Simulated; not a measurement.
**Simulated STM of Ni monolayer on Fe(100), started antiferromagnetic**

What would an STM show on Ni monolayer on Fe(100), started antiferromagnetic at several biases?

Calculated with an electronic-structure code; plane-wave DFT, PBE, built-in PAW, in the first sound run; inputs show where later runs differ.

Most raw output is cut from this account.

## 1. Set-up

The cell holds 12 atoms: 10 Fe and 2 Ni. Cell: a = 4.059 Å, b = 4.059 Å, c = 24.123 Å, α = 90.0°, β = 90.0°, γ = 90.0°. Vacuum lies along c.

## 2. Relaxing the slab

The structure is relaxed first, because levels and dipoles at a surface follow the positions of the outer atoms.

Contents of input.yaml:

```yaml
crystal:
  lattice:
    - [4.058792924, 0.0, 0.0]
    - [0.0, 4.058792924, 0.0]
    - [0.0, 0.0, 24.1228181818]
  atoms:
    - { symbol: Fe, position: [0.0, 0.5, 0.3523634733], spin: 2.5 }
    - { symbol: Fe, position: [0.5, 0.0, 0.3523634733], spin: 2.5 }
    - { symbol: Fe, position: [0.0, 0.0, 0.4118507185], spin: 2.5 }
    - { symbol: Fe, position: [0.5, 0.5, 0.4118507185], spin: 2.5 }
    - { symbol: Fe, position: [0.0, 0.5, 0.4713379637], spin: 2.5 }
    - { symbol: Fe, position: [0.5, 0.0, 0.4713379637], spin: 2.5 }
    - { symbol: Fe, position: [0.0, 0.0, 0.5308252089], spin: 2.5 }
    - { symbol: Fe, position: [0.5, 0.5, 0.5308252089], spin: 2.5 }
    - { symbol: Fe, position: [0.0, 0.5, 0.5903124541], spin: 2.5 }
    - { symbol: Fe, position: [0.5, 0.0, 0.5903124541], spin: 2.5 }
    - { symbol: Ni, position: [0.0, 0.0, 0.6476365267], spin: 3.0 }
    - { symbol: Ni, position: [0.5, 0.5, 0.6476365267], spin: -3.0 }
magnetization:
  spin_polarized: true
kpoints:
  mp_grid: { grid: [7, 7, 1] }
hamiltonian:
  xc: pbe
scf:
  occupations: { method: fermi_dirac, width: 0.1 }
  convergence: { dr2_threshold: 1.0e-08 }
efield:
  axis: 3
  dipole_correction: true
  ramp_position: 0.97
  ramp_width: 0.06
relax:
  f_tol: 0.015
  max_steps: 90
  constraints: [{ sites: [0, 1, 2, 3] }]
output:
  write_potential: true
  write_density: true
  volumetric_format: npy
```

Launch:

```bash
dft run input.yaml --threads 4 --pin off --max-ram 12288MiB --backend cpu --events-out ev --progress --plain --runs-dir out
```

Run time: 2.3 min. Hardware: 4 threads of Intel Xeon Platinum 8488C (Sapphire Rapids), shared host; peak memory 1.8 GiB; 8.8 min of CPU time.

Relaxation path:

```tsv
step	energy less that of the first step (eV)	largest force component (eV/Å)
1	0.0000	0.4981
2	-0.0373	0.3045
3	-0.0561	0.0182
4	-0.0562	0.0013
```

The run keeps the 8 symmetry operations that it works with, so distortions that break them were not tested.

The atoms that moved most (Å):

```tsv
atom	dx	dy	dz	length
Ni12	0.000	0.000	-0.107	0.107
Ni11	0.000	0.000	-0.107	0.107
Fe7	0.000	0.000	-0.031	0.031
Fe8	0.000	0.000	-0.031	0.031
Fe9	0.000	0.000	-0.011	0.011
Fe10	0.000	0.000	-0.011	0.011
Fe5	0.000	0.000	0.006	0.006
Fe6	0.000	0.000	0.006	0.006
```

This step gave:

| Quantity | Value |
| --- | --- |
| energy at zero smearing | -56479.4746 eV |
| total moment | 27.70 μB |
| work function, upper face | 4.443 eV |
| work function, lower face | 3.888 eV |
| dipole along the normal | -0.05052 e·Å |
| step between the vacuum levels | 0.5550 eV |

Site moment by atom:

```tsv
atom	site moment (μB)
Fe1	2.98
Fe2	2.98
Fe3	2.44
Fe4	2.44
Fe5	2.43
Fe6	2.43
Fe7	2.42
Fe8	2.42
Fe9	2.70
Fe10	2.70
Ni11	0.89
Ni12	0.89
```

The relaxation took 4 steps and lowered the energy by 0.056 eV; the largest force on the free atoms ends at 0.0013 eV/Å.

The work function of the upper face is 4.44 eV.

## 3. Band densities for the images

This step: plane-wave DFT, PBE, built-in PAW; Tersoff-Hamann images.

In the Tersoff-Hamann model the current follows the density of the states between the Fermi level and the bias, at the tip's place. That density is a faint tail, so the mesh is dense, empty bands are added and converged tightly, and narrow windows give the spectrum.

Contents of input.yaml:

```yaml
crystal:
  lattice:
    - [4.058792924, 0.0, 0.0]
    - [0.0, 4.058792924, 0.0]
    - [0.0, 0.0, 24.1228181818]
  atoms:
    - { symbol: Fe, position: [0.0, 0.5, 0.3523634733], spin: 2.5 }
    - { symbol: Fe, position: [0.5, 0.0, 0.3523634733], spin: 2.5 }
    - { symbol: Fe, position: [0.0, 0.0, 0.4118507185], spin: 2.5 }
    - { symbol: Fe, position: [0.5, 0.5, 0.4118507185], spin: 2.5 }
    - { symbol: Fe, position: [0.0, 0.5, 0.4716009596], spin: 2.5 }
    - { symbol: Fe, position: [0.5, 0.0, 0.4716009596], spin: 2.5 }
    - { symbol: Fe, position: [0.0, 0.0, 0.5295573332], spin: 2.5 }
    - { symbol: Fe, position: [0.5, 0.5, 0.5295573341], spin: 2.5 }
    - { symbol: Fe, position: [0.0, 0.5, 0.589842815], spin: 2.5 }
    - { symbol: Fe, position: [0.5, 0.0, 0.589842815], spin: 2.5 }
    - { symbol: Ni, position: [0.0, 0.0, 0.6431824041], spin: 3.0 }
    - { symbol: Ni, position: [0.5, 0.5, 0.643182389], spin: -3.0 }
magnetization:
  spin_polarized: true
kpoints:
  mp_grid: { grid: [16, 16, 1] }
hamiltonian:
  xc: pbe
scf:
  occupations: { method: fermi_dirac, width: 0.05 }
  convergence: { dr2_threshold: 1.0e-09 }
  n_extra_bands: 25
efield:
  axis: 3
  dipole_correction: true
  ramp_position: 0.97
  ramp_width: 0.06
output:
  band_densities:
    - { e_range: [-0.05, 0] }
    - { e_range: [-0.4, 0] }
    - { e_range: [-1.2, 0] }
    - { e_range: [0, 0.05] }
    - { e_range: [0, 0.4] }
    - { e_range: [0, 1.2] }
    - { e_range: [-2.0, -1.8] }
    - { e_range: [-1.8, -1.6] }
    - { e_range: [-1.6, -1.4] }
    - { e_range: [-1.4, -1.2] }
    - { e_range: [-1.2, -1.0] }
    - { e_range: [-1.0, -0.8] }
    - { e_range: [-0.8, -0.6] }
    - { e_range: [-0.6, -0.4] }
    - { e_range: [-0.4, -0.2] }
    - { e_range: [-0.2, 0.0] }
    - { e_range: [0.0, 0.2] }
    - { e_range: [0.2, 0.4] }
    - { e_range: [0.4, 0.6] }
    - { e_range: [0.6, 0.8] }
    - { e_range: [0.8, 1.0] }
    - { e_range: [1.0, 1.2] }
    - { e_range: [1.2, 1.4] }
    - { e_range: [1.4, 1.6] }
    - { e_range: [1.6, 1.8] }
    - { e_range: [1.8, 2.0] }
  band_residual_tolerance: 0.0001
  dos: { projected: true, e_range: [-5, 4] }
  write_potential: true
  write_density: true
  volumetric_format: npy
```

It took 5.4 min on 4 threads; peak memory 4.4 GiB; 21 min of CPU time.

Numbers from this step:

| Item | Value |
| --- | --- |
| energy at zero smearing | -56479.4898 eV |
| total moment | 28.00 μB |
| work function, upper face | 4.424 eV |
| work function, lower face | 3.880 eV |
| dipole along the normal | -0.04956 e·Å |
| decay constant at -0.05 V | 1.086 Å⁻¹ |
| decay constant at -0.4 V | 1.077 Å⁻¹ |
| decay constant at -1.2 V | 1.106 Å⁻¹ |
| decay constant at +0.05 V | 1.087 Å⁻¹ |
| decay constant at +0.4 V | 1.152 Å⁻¹ |
| decay constant at +1.2 V | 1.142 Å⁻¹ |
| step between the vacuum levels | 0.5444 eV |

Tip height over the top atom over a1 and a2. Constant current at the density 5.213e-06 e/Å^3, sample bias +0.05 V.

Ten even steps from '0' (3.978 Å) to '9' (4.021 Å), each cell a mean:
```
999987654321100000112345678999
999887654322110001122345678899
888776654332211111223345667788
777666554433332223333445566677
665555544444444444444444555556
444444444555555555555544444444
333333445556667776665554433333
122223345567778887776554332222
011122345677889998877654322111
000112345678899999887654321100
000012345678999999987654321000
000112345678999999987654321100
001122345678899999887654322110
111223345667788888776654332211
223333445566677777666554433332
444444444555556665555544444444
555555544444444444444444555555
776665554433333333333445556667
887776554332222122223345567778
998877654322111011122345677889
999887654321100000112345678899
999987654321000000012345678999
```
Columns: a1 from 0 to 0.967; rows upwards: a2 from 0 to 0.967.

Tip height over the top atom over a1 and a2. Constant current at the density 1.387e-03 e/Å^3, sample bias +1.2 V.

Ten even steps from '_' (2.37 Å) to '@' (2.60 Å), each cell a mean:
```
@@@@@@@@%%##****==----::..__________..::----==****##%%@@@@@@
@@@@@@%%%%##**++====--::....______....::--====++**##%%%%@@@@
%%%%%%%%####**++====----::::......::::----====++**####%%%%%%
########****++++++====------------------====++++++****######
********++++++++++==========================++++++++++******
============++++++++++++++++******++++++++++++++++==========
--------======++++++******##########******++++++======------
::::::::----====++****####%%%%%%%%%%####****++====----::::::
........::--====++**##%%%%%%@@@@@@%%%%%%##**++====--::......
______..::--====++**##%%@@@@@@@@@@@@@@%%##**++====--::..____
______....::--==**####%%@@@@@@@@@@@@@@%%####**==--::....____
______..::----==****##%%@@@@@@@@@@@@@@%%##****==----::..____
____....::--====++**##%%%%@@@@@@@@@@%%%%##**++====--::....__
....::::----====++**####%%%%%%%%%%%%%%####**++====----::::..
----------====++++++****##############****++++++====--------
==============++++++++++**************++++++++++============
****++++++++++++++++======================++++++++++++++++**
######******++++++======--------------======++++++******####
%%%%%%####****++====----::::::::::::::----====++****####%%%%
@@@@%%%%%%##**++====--::..............::--====++**##%%%%%%@@
@@@@@@@@%%##**++====--::..__________..::--====++**##%%@@@@@@
@@@@@@@@%%####**==--::....__________....::--==**####%%@@@@@@
```
Columns: a1 from 0 to 0.967; rows upwards: a2 from 0 to 0.967.

Tip height over the top atom over a1 and a2. Constant current at the density 5.048e-06 e/Å^3, sample bias -0.05 V, tip polarisation 0.4 along the up spin.

Values in Å, 12 rows by 16 columns, each cell a mean:
```
4.014 4.013 4.009 4.004 3.998 3.993 3.989 3.986 3.985 3.987 3.990 3.995 4.001 4.007 4.011 4.014
4.010 4.009 4.006 4.003 3.999 3.995 3.992 3.990 3.990 3.991 3.993 3.997 4.001 4.004 4.008 4.010
4.002 4.002 4.001 4.000 3.999 3.999 3.998 3.998 3.998 3.998 3.998 3.999 4.000 4.001 4.002 4.002
3.994 3.995 3.996 3.998 4.000 4.002 4.004 4.005 4.006 4.005 4.003 4.001 3.999 3.997 3.995 3.994
3.987 3.989 3.992 3.996 4.001 4.005 4.010 4.012 4.013 4.011 4.008 4.003 3.999 3.994 3.990 3.988
3.984 3.986 3.990 3.995 4.001 4.007 4.012 4.015 4.015 4.014 4.010 4.005 3.998 3.993 3.988 3.985
3.985 3.987 3.990 3.995 4.001 4.007 4.011 4.014 4.014 4.013 4.009 4.004 3.998 3.993 3.989 3.986
3.990 3.991 3.993 3.997 4.001 4.004 4.008 4.010 4.010 4.009 4.006 4.003 3.999 3.995 3.992 3.990
3.998 3.998 3.998 3.999 4.000 4.001 4.002 4.002 4.002 4.002 4.001 4.000 3.999 3.999 3.998 3.998
4.006 4.005 4.003 4.001 3.999 3.997 3.995 3.994 3.994 3.995 3.996 3.998 4.000 4.002 4.004 4.005
4.013 4.011 4.008 4.003 3.999 3.994 3.990 3.988 3.987 3.989 3.992 3.996 4.001 4.005 4.010 4.012
4.015 4.014 4.010 4.005 3.998 3.993 3.988 3.985 3.984 3.986 3.990 3.995 4.001 4.007 4.012 4.015
```
Columns: a1 from 0 to 0.967; rows upwards: a2 from 0 to 0.967.

Tip height over the top atom over a1 and a2. Constant current at the density 7.584e-04 e/Å^3, sample bias -0.4 V.

Values in Å, 12 rows by 16 columns, each cell a mean:
```
2.57 2.57 2.55 2.52 2.49 2.46 2.44 2.42 2.42 2.43 2.45 2.47 2.50 2.53 2.56 2.57
2.55 2.54 2.53 2.51 2.49 2.47 2.45 2.45 2.44 2.45 2.46 2.48 2.50 2.52 2.54 2.55
2.51 2.51 2.50 2.49 2.49 2.49 2.49 2.49 2.49 2.49 2.49 2.49 2.49 2.50 2.50 2.51
2.47 2.47 2.47 2.48 2.49 2.51 2.52 2.53 2.53 2.52 2.51 2.50 2.49 2.48 2.47 2.47
2.43 2.44 2.45 2.48 2.50 2.53 2.55 2.56 2.56 2.55 2.54 2.51 2.49 2.47 2.45 2.44
2.42 2.43 2.45 2.47 2.51 2.54 2.56 2.58 2.58 2.57 2.55 2.52 2.49 2.46 2.43 2.42
2.42 2.43 2.45 2.47 2.50 2.53 2.56 2.57 2.57 2.57 2.55 2.52 2.49 2.46 2.44 2.42
2.44 2.45 2.46 2.48 2.50 2.52 2.54 2.55 2.55 2.54 2.53 2.51 2.49 2.47 2.45 2.45
2.49 2.49 2.49 2.49 2.49 2.50 2.50 2.51 2.51 2.51 2.50 2.49 2.49 2.49 2.49 2.49
2.53 2.52 2.51 2.50 2.49 2.48 2.47 2.47 2.47 2.47 2.47 2.48 2.49 2.51 2.52 2.53
2.56 2.55 2.54 2.51 2.49 2.47 2.45 2.44 2.43 2.44 2.45 2.48 2.50 2.53 2.55 2.56
2.58 2.57 2.55 2.52 2.49 2.46 2.43 2.42 2.42 2.43 2.45 2.47 2.51 2.54 2.56 2.58
```
Columns: a1 from 0 to 0.967; rows upwards: a2 from 0 to 0.967.

Density over a1 and a2. Constant height 4 Å over the top atom, sample bias -0.05 V, tip polarisation 0.4 along the up spin.

Ten even steps from '0' (4.88 × 1e-6 e/Å³) to '9' (5.23 × 1e-6 e/Å³), each cell a mean:
```
999887654321100000112345678899
998877654321100000112345677889
888776554332211111223345567788
776665544433322222333444556667
555555544444433333444444555555
444444444455555555555444444444
223333444556666666665544433332
112223345566777877766554332221
001122345667889998876654322110
000112345678899999887654321100
000012345678999999987654321000
000112345678899999887654321100
000112345677889998877654321100
111223345567788888776554332211
222333444556667776665544433322
333444444555555555555544444433
555555444444444444444444455555
666665544433332223333444556666
877766554332221112223345566777
998876654322110001122345667889
999887654321100000112345678899
999987654321000000012345678999
```
Columns: a1 from 0 to 0.967; rows upwards: a2 from 0 to 0.967.

Table of local density of states 4 A over the top atom by energy, zero at the Fermi level; values in e/(Å³ eV):

```tsv
energy (eV)	mean over the cell	over the first top atom	over the second top atom	over Ni (atom 11)	over Fe (atom 9)
-1.90	3.6e-6	2.7e-6	2.7e-6	2.7e-6	4.4e-6
-1.70	2.0e-5	2.0e-5	2.0e-5	2.0e-5	1.9e-5
-1.50	1.3e-5	1.4e-5	1.4e-5	1.4e-5	1.2e-5
-1.30	1.6e-5	1.7e-5	1.7e-5	1.7e-5	1.6e-5
-1.10	1.9e-5	2.0e-5	2.0e-5	2.0e-5	1.8e-5
-0.90	8.5e-6	8.3e-6	8.3e-6	8.3e-6	8.6e-6
-0.70	4.7e-6	4.6e-6	4.6e-6	4.6e-6	4.7e-6
-0.50	2.0e-5	1.9e-5	1.9e-5	1.9e-5	2.0e-5
-0.30	8.2e-5	8.4e-5	8.4e-5	8.4e-5	8.0e-5
-0.10	8.7e-5	9.0e-5	9.0e-5	9.0e-5	8.5e-5
-0.03	1.1e-4	1.2e-4	1.2e-4	1.2e-4	1.1e-4
0.03	1.0e-4	1.1e-4	1.1e-4	1.1e-4	1.0e-4
0.10	9.2e-5	9.9e-5	9.9e-5	9.9e-5	8.6e-5
0.30	5.3e-5	5.7e-5	5.7e-5	5.7e-5	4.8e-5
0.50	1.3e-5	1.3e-5	1.3e-5	1.3e-5	1.2e-5
0.70	3.7e-5	3.9e-5	3.9e-5	3.9e-5	3.5e-5
0.90	1.7e-5	1.8e-5	1.8e-5	1.8e-5	1.5e-5
1.10	3.4e-5	3.6e-5	3.6e-5	3.6e-5	3.2e-5
1.30	9.2e-5	9.2e-5	9.2e-5	9.2e-5	9.1e-5
1.50	1.3e-4	1.4e-4	1.4e-4	1.4e-4	1.3e-4
1.70	1.5e-4	1.5e-4	1.5e-4	1.5e-4	1.4e-4
1.90	1.4e-4	1.4e-4	1.4e-4	1.4e-4	1.3e-4
```

The spin polarisation of the vacuum states at 4 A by energy, zero at the Fermi level:

```tsv
energy (eV)	mean over the cell	over the first top atom	over the second top atom	over Ni (atom 11)	over Fe (atom 9)
-1.90	-0.00303	-0.119	-0.119	-0.119	0.0461
-1.70	0.840	0.857	0.857	0.857	0.822
-1.50	0.334	0.419	0.419	0.419	0.241
-1.30	-0.153	-0.00220	-0.00220	-0.00220	-0.303
-1.10	0.515	0.574	0.574	0.574	0.463
-0.90	0.854	0.894	0.894	0.894	0.834
-0.70	0.134	0.213	0.213	0.213	0.0759
-0.50	0.0974	0.139	0.139	0.139	0.0626
-0.30	-0.155	-0.145	-0.145	-0.145	-0.167
-0.10	-0.616	-0.615	-0.615	-0.615	-0.618
-0.03	-0.266	-0.272	-0.272	-0.272	-0.260
0.03	-0.209	-0.217	-0.217	-0.217	-0.203
0.10	-0.715	-0.725	-0.725	-0.725	-0.705
0.30	0.0869	0.0459	0.0459	0.0459	0.131
0.50	-0.603	-0.625	-0.625	-0.625	-0.585
0.70	0.558	0.547	0.547	0.547	0.574
0.90	-0.0975	-0.199	-0.199	-0.199	0.0366
1.10	0.790	0.787	0.787	0.787	0.792
1.30	0.917	0.912	0.912	0.912	0.921
1.50	0.710	0.705	0.705	0.705	0.715
1.70	0.277	0.282	0.282	0.282	0.272
1.90	0.0813	0.0759	0.0759	0.0759	0.0860
```

States from -0.05 to 0 eV. The planar mean of the window's density by height over the top atom:

```tsv
height over the top atom (Å)	planar mean of the window's density (e/Å³)
1.50	7.9e-4
1.75	5.2e-4
2.00	3.3e-4
2.25	2.1e-4
2.50	1.3e-4
2.75	7.8e-5
3.00	4.7e-5
3.25	2.8e-5
3.50	1.7e-5
3.75	9.7e-6
4.00	5.6e-6
4.25	3.3e-6
4.50	1.9e-6
4.75	1.1e-6
5.00	6.1e-7
5.25	3.5e-7
5.50	2.0e-7
5.75	1.1e-7
6.00	6.3e-8
6.25	3.5e-8
6.50	2.0e-8
6.75	1.1e-8
7.00	6.2e-9
```

Projected DOS per atom over height of the atomic layer and energy from the Fermi level. Layers: Fe2 Fe2 Fe2 Fe2 Fe2 Ni2 from below.

Ten even steps from '_' (0.12 states/eV) to '@' (4.57 states/eV), each cell a mean:
```
____________
____________
____________
__......____
..====--..__
::------::__
--::::::::__
::......--..
--______....
--........::
..::----..::
::======::--
--##%%##--@@
==++--++**@@
--::::..::##
++::--::::++
++::--------
--::--::--::
--::..::==..
::::....--..
..........__
______....__
```
Columns: height of the atomic layer (Å) from 8.5 to 15.5 (not evenly spaced); rows upwards: energy from the Fermi level (eV) from -4.97 to 3.85.

Site moment by atom:

```tsv
atom	site moment (μB)
Fe1	2.99
Fe2	2.99
Fe3	2.47
Fe4	2.47
Fe5	2.48
Fe6	2.48
Fe7	2.45
Fe8	2.45
Fe9	2.72
Fe10	2.72
Ni11	0.90
Ni12	0.90
```

Spin density in the ca plane at fractional y = 0.000, with atoms of Fe and Ni within 0.2 Å of it.

Ten even steps from '0' (0.0 e/Å³) to '9' (5.2 e/Å³), each cell a mean:
```
00000001551000016410000121000000000000000000
00000000000000001000000000000000000000000000
00000000000000000000000000000000000000000000
00001100000011000000110000000000000000000000
00016710000155100002651000000000000000000000
00028920000287200003971000000000000000000000
00013310000022000001320000000000000000000000
00000000000000000000000000000000000000000000
00000000000000000000000000000000000000000000
00000000220000002200000010000000000000000000
00000002882000039610000351000000000000000000
```
Columns run along c (16.0 Å, from fractional 0.28 to 0.95 of the cell), rows up along a (4.1 Å). Atoms in or near the plane, at fractional coordinates: Fe at (0.35, 0.50), Fe at (0.41, 0.00), Fe at (0.47, 0.50), Fe at (0.53, 0.00), Fe at (0.59, 0.50), Ni at (0.64, 0.00).

Band density in the ca plane at fractional y = 0.000, with atoms of Fe and Ni within 0.2 Å of it.

Values in units of 1e-2 Å⁻³, 6 rows by 16 columns, each cell a mean:
```
0.1 0.1 0.9 3.0 0.1 1.5 2.8 0.1 1.9 1.0 0.1 0.0 0.0 0.0 0.0 0.0
0.1 0.6 0.5 0.1 0.5 0.2 0.2 0.2 0.1 0.1 0.1 0.0 0.0 0.0 0.0 0.0
0.2 5.7 2.1 0.1 4.7 0.6 0.2 3.1 0.3 0.1 0.0 0.0 0.0 0.0 0.0 0.0
0.2 3.8 1.5 0.1 3.2 0.5 0.1 1.9 0.2 0.1 0.0 0.0 0.0 0.0 0.0 0.0
0.1 0.3 0.4 0.4 0.2 0.3 0.5 0.1 0.2 0.2 0.1 0.0 0.0 0.0 0.0 0.0
0.1 0.1 1.1 4.8 0.1 2.1 4.2 0.1 3.8 1.8 0.1 0.0 0.0 0.0 0.0 0.0
```
Columns run along c (16.0 Å, from fractional 0.28 to 0.95 of the cell), rows up along a (4.1 Å). Atoms in or near the plane, at fractional coordinates: Fe at (0.35, 0.50), Fe at (0.41, 0.00), Fe at (0.47, 0.50), Fe at (0.53, 0.00), Fe at (0.59, 0.50), Ni at (0.64, 0.00).

[end of part 1 of 2]

[Logs are printed without paths, hosts, clocks, repeated set-up lines and the standing remarks that a program may print on its own settings, such as how far it seeks lower states.]

[Hosts, paths, dates, database ids (printed as entryN), source tags and the programs' standing remarks are cut or masked in the printed files.]
